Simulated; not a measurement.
# Offsets and T(E) for CdBr2/MgI2, part 2 of 3

Wanted: offsets, T(E) and decay with thickness for CdBr2/MgI2. The lead is CdBr2 1T layers and the layer set into it MgI2 1T layers, on a common net of side 4.16 Å (+4.0 % and +0.0 % against typed lattice constants near PBE's). Layer spacings come from each crystal relaxed along the normal on that net, and the joins take the mean spacing. The first steps treat the bulk crystals alone.

PBE+D3(BJ) DFT, plane waves, PAW files (the session's first sound run).

So far. Step 3 (The bulk crystal and its band edges, strain 0.04 …): The searched edges give 2.43 eV, against 2.44 eV on the mesh.

## 4. Relaxing along the normal, strain 0, crystal MgI2 1T layers

This step: PBE+D3(BJ) DFT, plane waves, PAW files.

System of this step: MgI2. The structure is trigonal, space group P-3m1 (No. 164). The conventional cell has a = 4.160 Å, b = 4.160 Å, c = 6.880 Å, α = 90.00°, β = 90.00°, γ = 120.00°. Nearest to I lie 3 Mg at 2.92 Å. Mg has 6 I at 2.92 Å nearest. Farther neighbours and most contacts between anions are not listed.

The crystal is held to the common net and relaxed along the normal.

Input file input.yaml:

```yaml
crystal:
  lattice:
    - [4.16, 0.0, 0.0]
    - [-2.08, 3.6026656797, 0.0]
    - [0.0, 0.0, 6.88]
  atoms:
    - { symbol: I, position: [0.3333333333, 0.6666666667, 0.0] }
    - { symbol: Mg, position: [0.0, 0.0, 0.2412790698] }
    - { symbol: I, position: [0.6666666667, 0.3333333333, 0.4825581395] }
kpoints:
  mp_grid: { grid: [6, 6, 4] }
scf:
  occupations: { method: fixed }
  max_iter: 120
hamiltonian:
  xc: pbe
  dispersion: d3bj
output: {}
relax:
  f_tol: 0.01
  max_steps: 40
  cell: { fix: [a, b, angles] }
```

Command:

```
dft run input.yaml --threads 4 --pin off --max-ram 8192MiB --backend cpu --events-out ev --progress --plain --runs-dir out
```

Numbers of over 12 decimals in the logs are rounded to 6 here.

The log of the run:

```text
[...]
Crystal: 3 atoms, lattice volume = 103.111 Å³
Basis set: ecut = 420 eV, 1985 PW (Γ), exchange–correlation on 60×60×96 points (8 copies of the dense FFT grid, shifted against one another)
Bands: 27, of which v1, the nominal top of the filled ones, is band 22 counted from 1 (21 counted from 0)
Symmetry: 12 space group operations
[...]
k-points: 24 of 144
[...]
SCF iter   1: F=—  HF=-16953.705664 eV  |F-HF|=—  |Δ(HF+E_count)|=         —  Δρ=6.57e-4  dr2=2.50e-4  ethr=1.77e-3  ⟨swp⟩=5.2  Hψ=2487  notcnv=0  defer=62
[...]
SCF iter   6: F=-16953.705025 eV  HF=-16953.705025 eV  |F-HF|=5.19e-8  |Δ(HF+E_count)|=   1.55e-7  Δρ=6.23e-6  dr2=7.17e-8  ethr=2.27e-10  ⟨swp⟩=3.9  Hψ=2661  notcnv=0
SCF 1 converged in 6 iterations: F = -16953.705025 eV  dr2 = 7.17e-8
[...]
relax step   1: F+E_penalty+E_count = -16953.70502501 eV  Δ(F+E_penalty+E_count) = +0.000e0 eV  max|allowed force component| = 5.031e-2 eV/Å  Δτ_max = 0.0000 Å  P = -0.306 GPa  Ω = 103.111 Å³  fix = [a, b, alpha, beta, gamma]  reactions: a -0.444, b -0.444 GPa  (6 SCF iters, dr2 threshold 1.00e-7 eV, accepted)
Crystal: 3 atoms, lattice volume = 102.282 Å³
Basis set: ecut = 420 eV, 1973 PW (Γ), exchange–correlation on 60×60×96 points (8 copies of the dense FFT grid, shifted against one another)
[...]
SCF iter   6: F=-16953.705799 eV  HF=-16953.705799 eV  |F-HF|=8.00e-9  |Δ(HF+E_count)|=   2.70e-7  Δρ=2.16e-6  dr2=6.70e-9  ethr=3.60e-10  ⟨swp⟩=5.0  Hψ=2013  notcnv=0
SCF 2 converged in 6 iterations: F = -16953.705799 eV  dr2 = 6.70e-9
relax step   2: F+E_penalty+E_count = -16953.70579934 eV  Δ(F+E_penalty+E_count) = -7.743e-4 eV  max|allowed force component| = 5.801e-2 eV/Å  Δτ_max = 0.0301 Å  P = -0.516 GPa  Ω = 102.282 Å³  energy of the carried Pulay correction = +6.955e-5 eV  fix = [a, b, alpha, beta, gamma]  reactions: a -0.614, b -0.614 GPa  (6 SCF iters, dr2 threshold 1.58e-7 eV, accepted)
Crystal: 3 atoms, lattice volume = 102.234 Å³
[...]
SCF iter   4: F=-16953.706409 eV  HF=-16953.706409 eV  |F-HF|=4.08e-8  |Δ(HF+E_count)|=   7.63e-8  Δρ=1.00e-5  dr2=1.42e-7  ethr=5.84e-10  ⟨swp⟩=5.0  Hψ=2270  notcnv=0
SCF 3 converged in 4 iterations: F = -16953.706409 eV  dr2 = 1.42e-7
relax step   3: F+E_penalty+E_count = -16953.70640946 eV  Δ(F+E_penalty+E_count) = -6.101e-4 eV  max|allowed force component| = 1.039e-2 eV/Å  Δτ_max = 0.0080 Å  P = -0.388 GPa  Ω = 102.234 Å³  energy of the carried Pulay correction = +7.352e-5 eV  fix = [a, b, alpha, beta, gamma]  reactions: a -0.521, b -0.521 GPa  (4 SCF iters, dr2 threshold 2.57e-7 eV, accepted)
[...]
relax step   4: F+E_penalty+E_count = -16953.70653203 eV  Δ(F+E_penalty+E_count) = -1.226e-4 eV  max|allowed force component| = 4.162e-4 eV/Å  Δτ_max = 0.0012 Å  P = -0.333 GPa  Ω = 101.986 Å³  energy of the carried Pulay correction = +9.442e-5 eV  fix = [a, b, alpha, beta, gamma]  reactions: a -0.487, b -0.487 GPa  (5 SCF iters, dr2 threshold 3.60e-8 eV, accepted)
[...]
SCF iter   1: F=—  HF=-16953.706432 eV  |F-HF|=—  |Δ(HF+E_count)|=         —  Δρ=7.00e-6  dr2=1.37e-8  ethr=5.45e-7  ⟨swp⟩=3.1  Hψ=4047  notcnv=0  defer=70
eigensolver tolerance schedule: the retry pair's looser diagonalisation over-reported the residual by 17485.37 of it (diagonalisation noise at an unbounded share of the residual, at the tolerance the schedule requests for it); recorded, not acted on — ethr = c·dr2/N_el stays at c = 1.0e-1
[...]
SCF iter   2: F=—  HF=-16953.706439 eV  |F-HF|=—  |Δ(HF+E_count)|=   6.61e-6  Δρ=3.68e-6  dr2=4.08e-9  ethr=3.11e-11  ⟨swp⟩=3.6  Hψ=1361  notcnv=0  defer=67
[...]
SCF iter   5: F=-16953.706439 eV  HF=-16953.706439 eV  |F-HF|=1.09e-11  |Δ(HF+E_count)|=  1.09e-10  Δρ=7.94e-8  dr2=1.15e-11  ethr=1.00e-12  ⟨swp⟩=6.1  Hψ=2702  notcnv=0
SCF 5 converged in 5 iterations: F = -16953.706439 eV  dr2 = 1.15e-11
relax step   5: F+E_penalty+E_count = -16953.70643852 eV  Δ(F+E_penalty+E_count) = +9.351e-5 eV  max|allowed force component| = 4.096e-4 eV/Å  Δτ_max = 0.0000 Å  P = -0.333 GPa  Ω = 101.986 Å³  fix = [a, b, alpha, beta, gamma]  reactions: a -0.486, b -0.486 GPa  stress off target by 2.59e-2 GPa on what of the cell is left free  SCF on the basis re-selected at this cell (its energy is not comparable with the rows above)  (5 SCF iters)
[...]
SCF converged after 5 iterations
Free energy (F): -16953.706439 eV
[...]
Internal energy: -16953.706439 eV  (E = F + TS)
E sigma→0 (E₀):  -16953.706439 eV
Fermi energy:    5.034973 eV
[...]
--- Forces (eV/Å), atoms counted from 1 ---
  atom   1  I     -0.00000000     0.00000000    -0.00040957
  atom   2  Mg     0.00000000     0.00000000     0.00000000
  atom   3  I     -0.00000000    -0.00000000     0.00040957
  max |Σ_I F_I| component: 8.10e-18 eV/Å
--- Stress (GPa, compression-positive) ---
       -0.486475      -0.000000       0.000000
        0.000000      -0.486475      -0.000000
        0.000000      -0.000000      -0.025930
  P = ⅓ Tr σ = -0.3330 GPa (-3.330 kbar)
--- Relaxed structure (4 steps of the walk, 4 accepted, 1 SCFs on fresh bases) ---
[...]
cell:  # Å, volume = 101.9865 Å³
    - [4.160000, 0, 0]
    - [-2.080000, 3.602666, 0]
    - [0, 0, 6.804957]
  atoms:
    - { symbol: I, position: [0.333333, 0.666667, -0.00338633] }
    - { symbol: Mg, position: [0, 0, 0.241279] }
    - { symbol: I, position: [0.666667, 0.333333, 0.485944] }
```

Run time: 3.4 s. Hardware: 4 threads of Arm Neoverse V2, shared host; peak memory 0.42 GiB; 12 s of CPU time.

Relaxation path:

```csv
step,energy less that of the first step (eV),largest force component (eV/Å),pressure (GPa),volume (Å³)
1,0.0000,0.0503,-0.31,103.11
2,-0.0008,0.0580,-0.52,102.28
3,-0.0014,0.0104,-0.39,102.23
4,-0.0015,0.0004,-0.33,101.99
5*,-0.0014,0.0004,-0.33,101.99
```

Relaxation steps marked * repeat the geometry before them on a plane-wave basis chosen anew for their cell, so energy and pressure can jump there.

Forces are held to the 12 operations that the run works with; a distortion that breaks them can't arise in this run.

```csv
"conventional cell, symmetrised",before,after,change
a (Å),4.160,4.160,-0.0 %
b (Å),4.160,4.160,-0.0 %
c (Å),6.880,6.805,-1.1 %
volume (Å³/atom),34.37,34.00,-1.1 %
```

The atoms that moved most (Å, as changes of fractional coordinates times the final cell):

```csv
atom,dx,dy,dz,length
I1,0.000,0.000,-0.023,0.023
I3,0.000,0.000,0.023,0.023
```

The relaxed structure:

```cif
data_structure
_symmetry_space_group_name_H-M 'P 1'
_symmetry_Int_Tables_number 1
_cell_length_a 4.1600
_cell_length_b 4.1600
_cell_length_c 6.8050
_cell_angle_alpha 90.000
_cell_angle_beta 90.000
_cell_angle_gamma 120.000
_cell_volume 101.99
loop_
_atom_site_label
_atom_site_type_symbol
_atom_site_fract_x
_atom_site_fract_y
_atom_site_fract_z
_atom_site_occupancy
I1 I 0.33333 0.66667 0.99661 1
Mg2 Mg 0.00000 0.00000 0.24128 1
I3 I 0.66667 0.33333 0.48594 1
```

Numbers from this step:

```
free energy  : -16953.7064 eV
Fermi energy : 5.035 eV
pressure     : -0.3330 GPa
```

The relaxation ends with a largest force component of 4.1e-4 eV/Å.

## 5. The bulk crystal and its band edges, strain 0, crystal MgI2 1T layers

This step: PBE DFT, plane waves, PAW files.

The band edges of the next crystal.

Input file input.yaml:

```yaml
crystal:
  lattice:
    - [4.16, 0.0, 0.0]
    - [-2.08, 3.6026656797, 0.0]
    - [0.0, 0.0, 6.8049567479]
  atoms:
    - { symbol: I, position: [0.3333333333, 0.6666666667, -0.0033863281] }
    - { symbol: Mg, position: [0.0, 0.0, 0.2412790698] }
    - { symbol: I, position: [0.6666666667, 0.3333333333, 0.4859444677] }
kpoints:
  mp_grid: { grid: [8, 8, 4] }
  band_path: { path: [VBM, CBM], npoints: 24 }
scf:
  occupations: { method: fixed }
  max_iter: 120
hamiltonian:
  xc: pbe
output:
  eigenvalues: true
checkpoint:
  write: MgI2.run
  compress: false
  write_wavefunctions: false
```

The log of the run:

```text
[...]
Crystal: 3 atoms, lattice volume = 101.986 Å³
Basis set: ecut = 420 eV, 1973 PW (Γ)
Bands: 27, of which v1, the nominal top of the filled ones, is band 22 counted from 1 (21 counted from 0)
Symmetry: 12 space group operations
[...]
k-points: 35 of 256
[...]
SCF iter   1: F=—  HF=-16952.775140 eV  |F-HF|=—  |Δ(HF+E_count)|=         —  Δρ=6.63e-4  dr2=2.24e-4  ethr=1.77e-3  ⟨swp⟩=5.1  Hψ=3619  notcnv=0  defer=92
[...]
SCF iter   7: F=-16952.774504 eV  HF=-16952.774504 eV  |F-HF|=5.59e-9  |Δ(HF+E_count)|=   2.34e-8  Δρ=2.45e-6  dr2=1.29e-8  ethr=2.27e-10  ⟨swp⟩=11.0  Hψ=4564  notcnv=0
SCF 1 converged in 7 iterations: F = -16952.774504 eV  dr2 = 1.29e-8
[...]
SCF converged after 7 iterations
Free energy (F): -16952.774504 eV
[...]
Internal energy: -16952.774504 eV  (E = F + TS)
E sigma→0 (E₀):  -16952.774504 eV
Fermi energy:    5.034526 eV
[...]
--- Band table (eV; the first three rows and the last of 35) ---
  k-point 0: bands = [... 18 lower, 4.5032, 4.8977, 4.8977, 5.0345, 8.6737, 9.7405, 11.6888, 11.6888, ... 1 higher]
  k-point 1: bands = [... 18 lower, 4.5480, 4.5480, 4.8509, 4.8509, 9.1958, 9.7963, 11.5797, 11.5797, ... 1 higher]
  k-point 2: bands = [... 18 lower, 4.6152, 4.6152, 4.7817, 4.7817, 9.6458, 9.8374, 11.4890, 11.4890, ... 1 higher]
  k-point 34: bands = [... 18 lower, 2.4689, 2.9530, 4.4130, 4.4692, 9.6374, 10.7505, 10.9138, 12.4884, ... 1 higher]
```

Run time: 5.1 s. Hardware: 4 threads; peak memory 0.4 GiB.

This step gave:

```yaml
free_energy: -16952.7745 eV
gap_on_the_k_mesh: 3.474 eV
gap_on_path: 3.437 eV, by band count; negative where bands overlap
edge_places_on_path: 0, 0.8600 1/A along the path
```

Electronic bands along the path, in eV, zero at the Fermi level (highest filled level under fixed occupations); v1 is the highest filled band, c1 the lowest empty one:

```csv
point,v4,v3,v2,v1,c1,c2,c3,c4
VBM,-0.53,-0.14,-0.14,0.00,3.64,4.71,6.65,6.65
halfway,-1.58,-0.99,-0.35,-0.31,4.31,5.60,6.66,7.05
CBM,-1.48,-1.33,-0.78,-0.67,3.44,5.13,5.98,6.46
```

The searched edges give 3.44 eV, under the 3.47 eV of the mesh, which misses an edge.

## 6. Transmission through the layer, stack CdBr2 12 / MgI2 3, barrier thickness 6.59 Å

This step: PBE DFT, plane waves, PAW files; ballistic transmission by layer matching, the first crystal as both leads.

System of this step: CdBr2 (12) / MgI2 (3). The cell holds 15 atoms: 8 Br, 4 Cd, 2 I and 1 Mg. Cell: a = 4.160 Å, b = 4.160 Å, c = 30.989 Å, α = 90.0°, β = 90.0°, γ = 120.0°. Regions: 0: CdBr2, 12 atoms (8 Br and 4 Cd); 1: MgI2, 3 atoms (2 I and 1 Mg). The structure's axis is c.

The layer is set into the first crystal, whose middle serves as both leads. T(E) is solved over a window about the lead's gap, at the wavevectors (0, 0) and (-0.0833, 0.0417).

Input file input.yaml:

```yaml
crystal:
  lattice:
    - [4.16, 0.0, 0.0]
    - [-2.08, 3.6026656797, 0.0]
    - [0.0, 0.0, 30.9894938591]
  atoms:
    - { symbol: Br, position: [0.3333333333, 0.6666666667, 0.0] }
    - { symbol: Cd, position: [0.0, 0.0, 0.0482937751] }
    - { symbol: Br, position: [0.6666666667, 0.3333333333, 0.0965875502] }
    - { symbol: Br, position: [0.3333333333, 0.6666666667, 0.1951027114] }
    - { symbol: Cd, position: [0.0, 0.0, 0.2433964865] }
    - { symbol: Br, position: [0.6666666667, 0.3333333333, 0.2916902617] }
    - { symbol: Br, position: [0.3333333333, 0.6666666667, 0.3902054229] }
    - { symbol: Cd, position: [0.0, 0.0, 0.438499198] }
    - { symbol: Br, position: [0.6666666667, 0.3333333333, 0.4867929731] }
    - { symbol: Br, position: [0.3333333333, 0.6666666667, 0.5853081343] }
    - { symbol: Cd, position: [0.0, 0.0, 0.6336019094] }
    - { symbol: Br, position: [0.6666666667, 0.3333333333, 0.6818956845] }
    - { symbol: I, position: [0.3333333333, 0.6666666667, 0.7872219745] }
    - { symbol: Mg, position: [0.0, 0.0, 0.8409478423] }
    - { symbol: I, position: [0.6666666667, 0.3333333333, 0.8946737101] }
kpoints:
  mp_grid: { grid: [8, 8, 1] }
scf:
  occupations: { method: fixed }
  max_iter: 120
hamiltonian:
  xc: pbe
output:
  eigenvalues: true
  transmission:
    leads: [[4, 7]]
    kpoints: [[0.0, 0.0], [-0.0833, 0.0417]]
    e_range: [-1.5, 4.4]
    de: 0.07
  write_potential: true
  write_density: true
  volumetric_format: npy
```

The log of the run:

```text
[...]
Crystal: 15 atoms, lattice volume = 464.442 Å³
Basis set: ecut = 420 eV, 8941 PW (Γ)
Bands: 108, of which v1, the nominal top of the filled ones, is band 90 counted from 1 (89 counted from 0)
Symmetry: 12 space group operations
[...]
k-points: 10 of 64
[...]
SCF iter   1: F=—  HF=-72246.450778 eV  |F-HF|=—  |Δ(HF+E_count)|=         —  Δρ=6.91e-4  dr2=6.10e-2  ethr=1.77e-3  ⟨swp⟩=5.8  Hψ=3485  notcnv=0  defer=156
[...]
SCF iter   8: F=-72246.432494 eV  HF=-72246.432494 eV  |F-HF|=4.27e-8  |Δ(HF+E_count)|=   1.82e-7  Δρ=2.09e-6  dr2=3.26e-8  ethr=5.56e-11  ⟨swp⟩=18.1  Hψ=6211  notcnv=0
SCF 1 converged in 8 iterations: F = -72246.432494 eV  dr2 = 3.26e-8
[...]
transmission: 12 of 106 steps passed
transmission: 22 of 106 steps passed
[...]
transmission: 106 of 106 steps passed
SCF converged after 8 iterations
Free energy (F): -72246.432494 eV
[...]
Internal energy: -72246.432494 eV  (E = F + TS)
E sigma→0 (E₀):  -72246.432494 eV
Fermi energy:    4.547004 eV
[...]
--- Band table (eV; the first three rows and the last of 10) ---
  k-point 0: bands = [... 86 lower, 4.2675, 4.2675, 4.5470, 4.5470, 6.4345, 6.7958, 7.0619, 7.4183, ... 14 higher]
  k-point 1: bands = [... 86 lower, 4.0896, 4.1246, 4.2878, 4.5090, 6.9655, 7.1650, 7.3520, 7.5487, ... 14 higher]
  k-point 2: bands = [... 86 lower, 3.7802, 3.8208, 4.2227, 4.3564, 7.4797, 7.5704, 7.7083, 7.8120, ... 14 higher]
  k-point 9: bands = [... 86 lower, 3.6735, 3.7227, 3.9111, 4.0097, 7.8161, 7.9172, 8.0133, 8.1260, ... 14 higher]
--- Transmission ---
  basis      : 127 plane waves across, 53 finite elements along
  points     : 2, as listed
  energies   : 85 from -1.500000 to 4.380000 eV about the Fermi level, 0.070000 eV apart; the leads are filled to 0.943757 eV, and channels, transmission and decay are at 0.950000 eV
  crystal 0  : Br2Cd1, at the sites [4, 7], period 6.0461 Å, over 24.18 Å; its Hamiltonian steps by up to 10.3 meV
    offset         : up to 0.0000 Å between an atom of the period and one for which it stands
    channels       : 0.000000e0 a spin
    conductance    : none, the energies end too early or step too widely for 300 K: set another output.transmission.e_range or a lower de, or, where they end at an eighth of basis.ecutwfc, a higher one
    slowest decay  : 0.2010 /Å at (0.0000, 0.0000)
  junction   : crystal 0 to crystal 0, 10.57 to 35.51 Å
    transmission   : 0.000000e0 a spin
[...]
```

The job ended after 21 s (4 threads; peak memory 1.4 GiB).

Numbers from this step:

| Item | Value |
| --- | --- |
| free energy | -72246.4325 eV |
| Fermi energy | 4.547 eV |
| gap on the k-mesh | 1.888 eV |
| potential step in the lower lead | 10.3 meV |
| slowest decay in the lead, at its filling level | 0.201 Å⁻¹ |

One spin. Transmission, mean over the listed wavevectors against energy, zero at the highest filled level on the SCF mesh:

```csv
energy (eV),"transmission, mean over the listed wavevectors"
-1.50,0.366
-1.43,0.747
-1.36,0.655
-1.15,0.612
-1.01,0.698
-0.87,0.412
-0.73,0.211
-0.52,0
-0.38,0
-0.24,0
-0.10,0
-0.03,0
0.11,0
0.25,0
0.39,0
0.60,0
0.74,0
0.88,0
1.02,0
1.23,0
1.37,0
1.51,0
1.65,0
1.86,0.0237
2.00,0.0547
2.14,0.103
2.28,0.130
2.42,0.138
2.49,0.135
2.63,0.119
2.77,0.0866
2.98,0.00715
3.12,0
3.26,0
3.40,0
3.61,0
3.75,0
3.89,0
4.03,0
4.24,0
4.38,0
```

Lower lead, k parallel (0, 0); values up to 1.5 1/Å, a degenerate pair printed once or twice; energies at which all values exceed this have no row. Im kz of the slowest decaying states against energy, zero at the highest filled level on the SCF mesh:

```csv
energy (eV),decay 1 (Å⁻¹),decay 2 (Å⁻¹),decay 3 (Å⁻¹),decay 4 (Å⁻¹)
-1.500,0.288,1.11,1.43,-
-1.010,1.07,1.42,1.43,-
-0.520,0.0970,0.507,1.03,1.35
-0.030,0.185,0.659,0.990,1.30
0.530,0.211,0.743,0.941,1.25
1.020,0.197,0.784,0.896,1.20
1.510,0.136,0.805,0.848,1.16
2.000,0.796,0.815,1.11,-
2.490,0.739,0.814,1.07,-
2.980,0.0203,0.674,0.805,1.02
3.470,0.186,0.597,0.788,0.974
4.030,0.213,0.474,0.759,0.920
```

Lower lead, k parallel (-0.0833, 0.0417); values up to 1.5 1/Å, a degenerate pair printed once or twice; energies at which all values exceed this have no row. Table of Im kz of the slowest decaying states by energy, zero at the highest filled level on the SCF mesh:

```csv
energy (eV),decay 1 (Å⁻¹),decay 2 (Å⁻¹),decay 3 (Å⁻¹),decay 4 (Å⁻¹)
-1.5000,0.0795,0.0796,0.0877,1.12
-1.2200,0.144,0.144,1.10,1.43
-1.0100,0.0767,1.09,1.43,1.46
-0.7300,0.373,0.374,1.07,1.42
-0.5200,0.109,0.490,0.490,1.05
-0.2400,0.179,0.584,1.03,1.35
-0.0300,0.207,0.632,0.632,1.01
0.2500,0.230,0.679,0.679,0.992
0.5300,0.240,0.712,0.712,0.968
0.7400,0.241,0.730,0.730,0.950
1.0200,0.233,0.748,0.748,0.925
1.2300,0.220,0.758,0.758,0.905
1.5100,0.190,0.766,0.766,0.878
1.7200,0.153,0.770,0.770,0.857
2.0000,0.0193,0.771,0.771,0.827
2.2800,0.770,0.770,0.795,1.11
2.4900,0.766,0.766,0.771,1.09
2.7700,0.736,0.760,0.760,1.07
2.9800,0.708,0.753,0.753,1.05
3.2600,0.155,0.668,0.742,0.742
3.4700,0.199,0.635,0.732,0.732
3.7500,0.232,0.586,0.718,0.718
4.0300,0.244,0.527,0.701,0.701
4.2400,0.234,0.472,0.686,0.686
```

At the listed wavevectors the lead's channels close after -0.66 eV and open again at +1.79 eV (grid energies). At +1.99 eV, 0.2 eV over the upper of these grid energies, the mean transmission is 0.053, and at -0.86 eV it is 0.40. In the worse lead the potential repeats within 10 meV, which the program lets pass.

[end of part 2 of 3]

[Logs are printed without paths, hosts, clocks, repeated set-up lines and the standing remarks that a program may print on its own settings, such as how far it seeks lower states.]

[Hosts, paths, dates, database ids (printed as entryN), source tags and the programs' standing remarks are cut or masked in the printed files.]
